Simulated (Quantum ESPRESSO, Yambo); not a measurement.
An input for Quantum ESPRESSO 7.5 (SnSe (puckered monolayer (GeS type))):

```
&control
  calculation = 'nscf'
  prefix = 'x'
  outdir = 'o'
  pseudo_dir = 'pseudo'
/
&system
  ibrav = 0
  nat = 4
  ntyp = 2
  ecutwfc = 104.0
  nbnd = 120
  force_symmorphic = .true.
/
&electrons
  conv_thr = 1e-9
  electron_maxstep = 80
  diago_full_acc = .true.
  diago_thr_init = 5e-6
/
ATOMIC_SPECIES
  Sn 118.71 Sn.upf
  Se 78.971 Se.upf
CELL_PARAMETERS angstrom
  4.3808270410 0.0000000000 0.0000000000
  0.0000000000 4.2957136340 0.0000000000
  0.0000000000 0.0000000000 14.0000000000
ATOMIC_POSITIONS crystal
  Sn 0.0736419225 0.0000000000 0.5977186340
  Se 0.5263580775 0.5000000000 0.5967975311
  Sn 0.5736419225 0.5000000000 0.4022822360
  Se 0.0263580775 0.0000000000 0.4032033388
K_POINTS automatic
  4 6 1 0 0 0
```

```sh
OMP_NUM_THREADS=1 mpirun -n 8 pw.x -nk 4 -in pw.in > pw.out
```

**Question.** Estimate wall time and host memory on 8 MPI ranks of AMD EPYC 7R43, shared host.

It took 50 s; on shared hardware allow 25 s to 100 s. Peak host memory was 2 GiB.

[Paths, hosts, dates, memory and timing lines, banners, echoed tables and standing remarks are left out of the program output.]

[Logs are printed without paths, hosts, clocks, repeated set-up lines and the standing remarks that a program may print on its own settings, such as how far it seeks lower states.]

[Runs of the session that timed out or met a known fault of the program may be left out.]

[Hosts, paths, dates, database ids (printed as entryN), source tags and the programs' standing remarks are cut or masked in the printed files.]
